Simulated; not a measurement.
**Quasiparticle gap of SnS (rocksalt (001) film, 3 layers)**

How far does one-shot GW move the PBEsol gap of SnS (rocksalt (001) film, 3 layers)?

Calculated with an electronic-structure code; PBEsol, then G0W0 on it, plane waves, PAW.

**1. The structure**

The cell holds 6 atoms: 3 Sn and 3 S. Cell: a = 4.101 Å, b = 4.101 Å, c = 34.200 Å, α = 90.0°, β = 90.0°, γ = 90.0°. It derives from SnS. Vacuum lies along c.

The structure was relaxed with PBEsol (ions only). The runs that relaxed it are not among those shown. The Coulomb interaction is cut off across the vacuum.

The logs state that the PAW files were generated under PBE.

**2. The PBEsol band structure**

Levels along a band path and on the mesh show where this functional puts the band edges.

This step: DFT, PBEsol, plane waves, PAW; PAW set soft_1.

Contents of input.yaml:

```yaml
crystal:
  lattice:
    - [4.1012193309, 0.0, 0.0]
    - [0.0, 4.1012193309, 0.0]
    - [0.0, 0.0, 34.2]
  atoms:
    - { symbol: Sn, position: [0.0, 0.0, 0.4192898877] }
    - { symbol: S, position: [0.5, 0.5, 0.4193366092] }
    - { symbol: Sn, position: [0.5, 0.5, 0.5] }
    - { symbol: S, position: [0.0, 0.0, 0.5] }
    - { symbol: Sn, position: [0.0, 0.0, 0.5807101123] }
    - { symbol: S, position: [0.5, 0.5, 0.5806633908] }
  periodic: [true, true, false]
kpoints:
  mp_grid: { grid: [6, 6, 1] }
  band_path:
    path: [[0, 0, 0], [0.5, 0, 0], [0.5, 0.5, 0], [0, 0.5, 0], [0, 0, 0]]
    npoints: 10
hamiltonian:
  xc: pbesol
  pseudopotentials: { kind: paw, paw: { folder: soft_1 }, xc_functional: pbe }
scf:
  occupations: { method: fermi_dirac, width: 0.02 }
  n_extra_bands: 6
output:
  eigenvalues: true
  write_density: true
  write_potential: true
  elf: true
  volumetric_format: npy
```

On the command line:

```
$ dft run input.yaml --threads 8 --pin off --max-ram 17510MiB --backend cpu --events-out ev --progress --plain --runs-dir out
```

Numbers of over 12 decimals in the logs are rounded to 6 here.

Log:

```text
scf.n_extra_bands = 6 over 30 filled bands (N_el = 60.0): the run solves 36 bands
Engine: dft, aarch64-unknown-linux-gnu
Pseudopotentials: kind: paw
Pseudopotential: Sn, paw, valence charge 14, recommended cutoff 420 eV (normal), soft_1/Sn.paw
Pseudopotential: S, paw, valence charge 6, recommended cutoff 420 eV (normal), soft_1/S.paw
Functional definition: PBEsol
  exchange = pbesol_x
  correlation = pbesol_c
Crystal: 6 atoms, lattice volume = 575.244 Å³
Basis set: ecut = 420 eV, 11283 PW (Γ)
Bands: 36, of which v1, the nominal top of the filled ones, is band 30 counted from 1 (29 counted from 0)
Symmetry: 16 space group operations
Space group: P4/mmm (ITA 123), of the structure as read, at distance tolerance 8.3e-5 Å
k-points: 10 of 36
Non-local potential: Sn, projectors of the file, l = 0: 2, l = 1: 2, l = 2: 2, l = 3: 1
Non-local potential: S, projectors of the file, l = 0: 2, l = 1: 2, l = 2: 1
PAW form: soft (Blöchl's): semilocal exchange-correlation on the pseudo side does not see the compensation charge
PAW frozen core: Sn, regenerated for the run's functional, and the local potential with it (the file was generated under x = pbe(κ = 0.804, μ = 0.219515), c = pbe(β = 0.066725))
PAW frozen core: S, regenerated for the run's functional, and the local potential with it (the file was generated under x = pbe(κ = 0.804, μ = 0.219515), c = pbe(β = 0.066725))
PAW one-centre angular grid: Sn, 590 points (default); XC on 64 Gauss nodes
PAW one-centre angular grid: S, 110 points (default); XC on 64 Gauss nodes
Initial density: superposition of atomic densities (neutral atoms: chi_scale 0, normalization atom)
Initial wavefunctions: pseudopotential atomic-orbital guess
Functional: x = pbesol(κ = 0.804, μ = 0.123457), c = pbesol(β = 0.046)
SCF iter   1: F=—  HF=-20507.372953 eV  |F-HF|=—  |Δ(HF+E_count)|=         —  Δρ=1.65e-2  dr2=3.86e0  ethr=3.10e-3  ⟨swp⟩=18.7  Hψ=2611  notcnv=0
preconditioner: auto → Resta (q_TF=auto, 1.872 Å⁻¹)  ε∞=1.6  [insulator: Δε(μ)=0.523 eV  Ē_g=15.823 eV  σ=0.020 eV  W_gap=1.00  n_scr=64 (ndim 8)  ℏωp=12.0 eV  f_vac=0.703  D(μ)=0.00/eV (n_scr^D=0)  ε∞_Penn≈1.6  vacuum switching on, ρ_ref=1.8e-2 e/Å³]
SCF iter   2: F=—  HF=-20506.310520 eV  |F-HF|=—  |Δ(HF+E_count)|=    1.06e0  Δρ=7.02e-3  dr2=2.70e-1  ethr=3.10e-3  ⟨swp⟩=4.2  Hψ=775  notcnv=0  defer=13
SCF iter   3: F=—  HF=-20506.262594 eV  |F-HF|=—  |Δ(HF+E_count)|=   4.79e-2  Δρ=2.95e-3  dr2=4.99e-2  ethr=4.50e-4  ⟨swp⟩=3.5  Hψ=676  notcnv=0  defer=13
SCF iter   4: F=—  HF=-20506.266807 eV  |F-HF|=—  |Δ(HF+E_count)|=   4.21e-3  Δρ=1.05e-3  dr2=4.88e-2  ethr=8.32e-5  ⟨swp⟩=4.6  Hψ=728  notcnv=0  defer=13
SCF iter   5: F=—  HF=-20506.259430 eV  |F-HF|=—  |Δ(HF+E_count)|=   7.38e-3  Δρ=3.43e-4  dr2=8.43e-4  ethr=8.14e-5  ⟨swp⟩=3.8  Hψ=579  notcnv=0  defer=13
SCF iter   6: F=—  HF=-20506.259632 eV  |F-HF|=—  |Δ(HF+E_count)|=   2.02e-4  Δρ=2.44e-4  dr2=2.34e-4  ethr=1.40e-6  ⟨swp⟩=3.1  Hψ=803  notcnv=0  defer=13
SCF iter   7: F=—  HF=-20506.259666 eV  |F-HF|=—  |Δ(HF+E_count)|=   3.34e-5  Δρ=1.34e-4  dr2=1.20e-4  ethr=3.90e-7  ⟨swp⟩=3.0  Hψ=778  notcnv=0  defer=13
SCF iter   8: F=—  HF=-20506.259625 eV  |F-HF|=—  |Δ(HF+E_count)|=   4.12e-5  Δρ=4.58e-5  dr2=1.41e-5  ethr=2.01e-7  ⟨swp⟩=2.3  Hψ=635  notcnv=0  defer=13
SCF iter   9: F=—  HF=-20506.259735 eV  |F-HF|=—  |Δ(HF+E_count)|=   1.10e-4  Δρ=7.83e-6  dr2=5.44e-7  ethr=2.35e-8  ⟨swp⟩=2.8  Hψ=748  notcnv=0  defer=13
SCF iter  10: F=-20506.259735 eV  HF=-20506.259735 eV  |F-HF|=1.33e-8  |Δ(HF+E_count)|=   4.08e-8  Δρ=2.46e-6  dr2=3.16e-8  ethr=1.67e-10  ⟨swp⟩=18.4  Hψ=1721  notcnv=0
SCF 1 converged in 10 iterations: F = -20506.259735 eV  dr2 = 3.16e-8
  greatest PAW one-centre occupation: 0.993 electrons in one spin orbital (limit 2), on the Sn atom at site 2 (counted from 0), in its partial waves of l = 2
NSCF: frozen V_eff on 41 k-points
WARN: The output density's exchange-correlation potential varies sharply where the density is thin. Do not read a vacuum level from v_tot or v_xc, or from such a field of the output density. On a cell that repeats whose density bears no net charge and no dipole along the vacuum's axis use v_es (v_loc + v_h of the components); under efield.dipole_correction with no amplitude use v_es + v_field, which holds any externa [...]
SCF converged after 10 iterations
Free energy (F): -20506.259735 eV
Harris-Foulkes:  -20506.259735 eV  (|F-HF|=1.33e-8)
Internal energy: -20506.259708 eV  (E = F + TS)
E sigma→0 (E₀):  -20506.259722 eV
Entropy (-TS):   -0.000026 eV (-0.004 meV/atom)
Fermi energy:    -3.961539 eV
--- Per-component energies (eV) ---
  E_band       = -1070.533543
  E_kinetic    = 811.186274
  E_local      = -117850.412506  (includes V_loc(G=0)·N_el)
  E_nonlocal   = 545.647709
  E_hartree    = 58449.970727
  E_xc         = -636.305516
  E_vxc        = -485.814429  (∫ρ·V_xc dr)
  E_paw        = -14659.085067  (= ΣΔE_a)
  E_vpaw       = -991.068118  (= ΣTr[D̂ρ^β])
  E_aug_tail   = 0.000866  (compensation charges beyond the density's cutoff)
  E_ewald      = 52831.697438
  E_core_change = 1.040367  (= ΣΔE_core)
  E_smearing   = -0.000026  (= −TS)
  E_closure    = 0.000000  (closes the sum)
  Σ components = -20506.259735   (vs F -20506.259735, Δ=0.00e0)
--- Band table (eV; the first three rows and the last of 10) ---
  k-point 0: bands = [... 26 lower, -6.8348, -6.8348, -6.2147, -5.9521, -2.2126, -2.0984, -1.1924 (-1.1924°), -0.2027 (-0.2250°), ... 2 higher]
  k-point 1: bands = [... 26 lower, -6.6907, -6.3207, -5.9035, -5.7241, -2.5739, -2.0168, -0.9920, -0.9813, ... 2 higher]
  k-point 2: bands = [... 26 lower, -6.4228, -5.4844, -5.2677, -4.5995, -3.4840, -2.5534, -2.4722, -2.1860, ... 2 higher]
  k-point 9: bands = [... 26 lower, -8.3216, -7.3541, -7.1408, -5.1956, -2.6607, -0.6562, -0.6562, -0.4484, ... 2 higher]
  ° read free of the cell's end (the report's vacuum.weakly_bound_levels)
```

Wall time 6 s (8 threads of Arm Neoverse V1, shared host); peak memory 1.3 GiB.

The column dr2 measures how far the density is from self-consistency, as an energy; F and HF (Harris–Foulkes) agree once it is small.

This step gave:

| Property | Result |
| --- | --- |
| filled bands | 30 |
| gap | 0.2725 eV |
| valence top at | k = (0.450, 0.000, 0.000) |
| conduction bottom at | X |
| least direct gap | 0.2894 eV |
| cell height | 34.2 Å |
| thickness between outer atoms | 5.521 Å |
| ionisation potential (top face) | 4.089 eV |
| electron affinity (top face) | 3.817 eV |

Over mesh and path the gap is 0.273 eV, from k = (0.450, 0.000, 0.000) to k = (0.500, 0.000, 0.000). The least direct gap found is 0.289 eV, at k = (0.500, 0.000, 0.000). The program's warnings for this run: xc potential rough in thin density.

The electronic bands at the labelled points (eV, zero at the top of the highest nominally filled band):

```tsv
point	band 27	band 28	band 29	band 30	band 31	band 32	band 33	band 34
Γ	-2.75	-2.75	-2.13	-1.86	1.88	1.99	2.90	3.89
halfway	-2.46	-1.83	-1.60	-1.10	1.09	2.19	2.33	2.38
X	-2.21	-0.76	-0.21	-0.02	0.27	0.42	1.00	1.09
halfway	-2.98	-2.51	-2.47	-1.04	0.85	2.52	2.69	2.82
S	-4.23	-3.26	-3.05	-1.11	1.43	3.43	3.43	3.64
halfway	-2.98	-2.51	-2.47	-1.04	0.85	2.52	2.69	2.82
Y	-2.21	-0.76	-0.21	-0.02	0.27	0.42	1.00	1.09
halfway	-2.46	-1.83	-1.60	-1.10	1.09	2.19	2.33	2.38
Γ	-2.75	-2.75	-2.13	-1.86	1.88	1.99	2.90	3.89
```

Valence density in the ca plane at fractional y = 0.000, with atoms of Sn and S within 0.2 Å of it. It is the smooth field of the valence electrons, not physical close to the nuclei.

Values in units of 1e0 e/Å³, 6 rows by 16 columns, each cell a mean:
```
0.0 0.0 0.0 0.0 0.0 0.0 0.1 1.7 4.6 0.3 0.8 0.8 0.3 4.6 1.7 0.1
0.0 0.0 0.0 0.0 0.0 0.0 0.0 0.2 0.3 0.1 0.3 0.3 0.1 0.3 0.2 0.0
0.0 0.0 0.0 0.0 0.0 0.0 0.0 0.0 0.1 0.0 0.1 0.1 0.0 0.1 0.0 0.0
0.0 0.0 0.0 0.0 0.0 0.0 0.0 0.1 0.1 0.0 0.1 0.1 0.0 0.1 0.1 0.0
0.0 0.0 0.0 0.0 0.0 0.0 0.0 0.4 0.8 0.1 0.5 0.5 0.1 0.8 0.4 0.0
0.0 0.0 0.0 0.0 0.0 0.0 0.1 2.4 6.6 0.4 0.8 0.8 0.4 6.6 2.4 0.1
```
Columns run along c (16.0 Å, from fractional 0.19 to 0.65 of the cell), rows up along a (4.1 Å). Atoms in or near the plane, at fractional coordinates: Sn at (0.42, 0.00), S at (0.50, 0.00), Sn at (0.58, 0.00).

ELF in the ca plane at fractional y = 0.000, with atoms of Sn and S within 0.2 Å of it. It is the smooth field of the valence electrons, not physical close to the nuclei.

Ten even steps from '0' (0.00) to '9' (0.84), each cell a mean:
```
00000000000000014775410023599426973310025775
00000000000000002466432232379999953332245663
00000000000000000134443332247998621233344421
00000000000000000011222211013454210122222100
00000000000000000000001100000111000001100000
00000000000000000000000000000000000000000000
00000000000000000000111110001222100011111000
00000000000000000123333321135776411223333210
00000000000000001355443332369999842333345542
00000000000000013676420133489768963320135774
00000000000000014775300023598105973200014686
```
Columns run along c (16.0 Å, from fractional 0.19 to 0.65 of the cell), rows up along a (4.1 Å). Atoms in or near the plane, at fractional coordinates: Sn at (0.42, 0.00), S at (0.50, 0.00), Sn at (0.58, 0.00).

**3. One-shot GW**

G0W0 replaces the xc potential by a self-energy built once from the orbitals of the start. Levels are corrected in the window of bands that the input names, at points of the mesh.

This step: G0W0 on PBEsol, plane waves, PAW; PAW set soft_1.

input.yaml, the sections that differ from step 2:

```yaml
kpoints:
  mp_grid: { grid: [4, 4, 1] }
scf:
  occupations: { method: fixed }
  convergence: { dr2_threshold: 1.0e-10 }
gw:
  n_empty_bands: 461
  ecut_chi: 50.0
  qp_bands: [v2, c2]
  qp_kpoints: band_edges
  screening: { model: contour_deformation }
# crystal, hamiltonian: as in step 2
# output: removed
```

Log:

```text
[...]
Crystal: 6 atoms, lattice volume = 575.244 Å³
Basis set: ecut = 420 eV, 11283 PW (Γ)
Bands: 36, of which v1, the nominal top of the filled ones, is band 30 counted from 1 (29 counted from 0)
Symmetry: 16 space group operations
[...]
k-points: 6 of 16
[...]
SCF iter   1: F=—  HF=-20507.341994 eV  |F-HF|=—  |Δ(HF+E_count)|=         —  Δρ=1.64e-2  dr2=3.82e0  ethr=3.10e-3  ⟨swp⟩=7.8  Hψ=1047  notcnv=0  defer=19
[...]
SCF iter  12: F=-20506.239830 eV  HF=-20506.239830 eV  |F-HF|=3.64e-12  |Δ(HF+E_count)|=  3.27e-11  Δρ=7.17e-8  dr2=3.84e-11  ethr=1.00e-12  ⟨swp⟩=39.7  Hψ=1684  notcnv=0
SCF 1 converged in 12 iterations: F = -20506.239830 eV  dr2 = 3.84e-11
[...]
NSCF: frozen V_eff on 6 k-points
G₀W₀ screening: q 1/6
[... further progress lines ...]
SCF converged after 12 iterations
Free energy (F): -20506.239830 eV
[...]
Internal energy: -20506.239830 eV  (E = F + TS)
E sigma→0 (E₀):  -20506.239830 eV
Fermi energy:    -4.095605 eV
[...]
--- Band table (eV; the first three rows and the last of 6) ---
  k-point 0: bands = [... 26 lower, -6.8326, -6.8326, -6.2052, -5.9474, -2.2086, -2.0903, -1.1825 (-1.1824°), -0.2001 (-0.2227°), ... 2 higher]
  k-point 1: bands = [... 26 lower, -6.5449, -5.9165, -5.6820, -5.1842, -2.9958, -1.8877, -1.7531, -1.6968, ... 2 higher]
  k-point 2: bands = [... 26 lower, -6.2995, -4.8367, -4.2992, -4.0956, -3.8132, -3.6694, -3.0826, -2.9884, ... 2 higher]
  k-point 5: bands = [... 26 lower, -8.3176, -7.3418, -7.1393, -5.1853, -2.6586, -0.6470, -0.6470, -0.4474, ... 2 higher]
  ° read free of the cell's end (the report's vacuum.weakly_bound_levels)
--- G₀W₀: contour deformation, 8 samples at zero and on the imaginary axis and 1 off it, 16 q-points, 461 empty bands' worth ---
  eigenvalues of the whole cell's RPA ε∞ on this k-mesh (on a slab, of 1 + 4πα/V) = 1.2337, 28.5370, 28.5370; static W/v taken at q = 0 is 0.194806
  gw.qp_kpoints: band_edges: 3 of 6 stored k-points solved, in 1 pass; an edge of the gap read off the rows below is read off those points alone
    valence top: of the k-points left out ik 4 came nearest to being solved in a further pass, in band 30 (counted from 1, as in the quasiparticle table): it holds the edge there only if its correction is more favourable than any solved in that band by at least 1.027 eV; those differ by 0.151 eV
    conduction bottom: of the k-points left out ik 4 came nearest to being solved in a further pass, in band 31 (counted from 1, as in the quasiparticle table): it holds the edge there only if its correction is more favourable than any solved in that band by at least 0.580 eV; those differ by 0.034 eV
    ik  band        ε_KS         Σx   Σc(E_QP)       V_xc       Z   E_QP_lin       E_QP  E_QP is
     0    29     -6.2052   -14.8893     2.0266   -12.8990  0.6288    -6.1699    -6.1690  root
     0    30     -5.9474   -17.2643     2.1839   -15.1812  0.6275    -5.8475    -5.8465  root
     0    31     -2.2086    -8.9050    -3.4680   -12.6135  0.6206    -1.9560    -1.9682  root
     0    32     -2.0903    -5.5092    -3.3382    -8.9165  0.6602    -2.0207    -2.0212  root
     2    29     -4.2992   -15.4684     0.8630   -14.8001  0.6437    -4.1089    -4.1045  root
     2    30     -4.0956   -14.8051     0.4778   -14.5792  0.6534    -3.8503    -3.8437  root
     2    31     -3.8132    -8.0870    -3.3028   -11.6161  0.6599    -3.5778    -3.5869  root
     2    32     -3.6694    -9.1036    -3.1883   -12.5591  0.6579    -3.3880    -3.4022  root
     3    29     -5.2113   -15.8608     1.3920   -14.5953  0.6282    -5.0870    -5.0849  root
     3    30     -4.8826   -15.8597     1.2204   -14.8139  0.6446    -4.7116    -4.7079  root
     3    31     -2.9927    -8.7892    -3.4006   -12.4500  0.6478    -2.7185    -2.7325  root
     3    32     -2.8008    -8.5184    -3.4845   -12.2897  0.6459    -2.5007    -2.5141  root
```

Wall time 79 s (8 threads); peak memory 5.9 GiB; 9.9 min of CPU time.

Numbers from this step:

- bands summed: 491
- plane waves in the screening matrix: 491
- q-points in the mesh: 16
- G0W0 gap over the corrected points: 0.2567 eV
- k of the valence top: 0, -0.5, 0
- k of the conduction bottom: 0, -0.5, 0
- starting gap on the mesh: 0.2824 eV
- Z at the valence top: 0.6534
- Z at the conduction bottom: 0.6599
- least direct G0W0 gap over the corrected points: 0.2567 eV

Over 3 of 6 irreducible mesh points the G0W0 gap is 0.257 eV, direct, at k = (0.000, -0.500, 0.000). The PBEsol gap of this run on the mesh is 0.282 eV. The two states that bound the G0W0 gap lie that far apart at the start, so the correction of the gap is 0.257 − 0.282 = −0.025 eV. The start of this run differs from the step before in mesh (6×6×1 and 4×4×1) and occupations.

Labels follow the order of the start: v1 is the top filled band, c1 the lowest empty one; levels that stay degenerate share a row, the window can cut a multiplet, doubted levels are not marked in this list, bands outside the window were not corrected, and the list may be a part of the corrected levels. The levels before and after the correction (eV, zero at the valence-band top of each column):

```tsv
	conduction bottom	valence top
Kohn-Sham	0.28	0.00
G0W0	0.26	0.00
```

```tsv
	level	occupation	energy (eV)
Kohn-Sham	(0 -0.5 0) v2	2	-0.204
Kohn-Sham	(0 -0.5 0) v1	2	0.000
Kohn-Sham	(0 -0.5 0) c1	0	0.282
Kohn-Sham	(0 -0.5 0) c2	0	0.426
G0W0	(0 -0.5 0) v2	2	-0.261
G0W0	(0 -0.5 0) v1	2	0.000
G0W0	(0 -0.5 0) c1	0	0.257
G0W0	(0 -0.5 0) c2	0	0.442
```

The parts of the quasiparticle energy for the two states that bound the G0W0 gap, in eV on the run's own scale (QP = start + Σx + Σc − Vxc, with Σc at the quasiparticle energy):

```tsv
edge	k	band	start	Σx	Σc	Vxc	Z	QP
valence top	(0.000, -0.500, 0.000)	30	−4.096	−14.805	0.478	−14.579	0.653	−3.844
conduction bottom	(0.000, -0.500, 0.000)	31	−3.813	−8.087	−3.303	−11.616	0.660	−3.587
```

(Part 1 of 2 ends here.)

[Paths, hosts, dates, memory and timing lines, banners, echoed tables and standing remarks are left out of the program output.]

[Logs are printed without paths, hosts, clocks, repeated set-up lines and the standing remarks that a program may print on its own settings, such as how far it seeks lower states.]

[Runs of the session that timed out or met a known fault of the program may be left out.]

[Cells called generated may have been cut or substituted from an entry of the Crystallography Open Database or the Materials Project.]

[Hosts, paths, dates, database ids (printed as entryN), source tags and the programs' standing remarks are cut or masked in the printed files.]
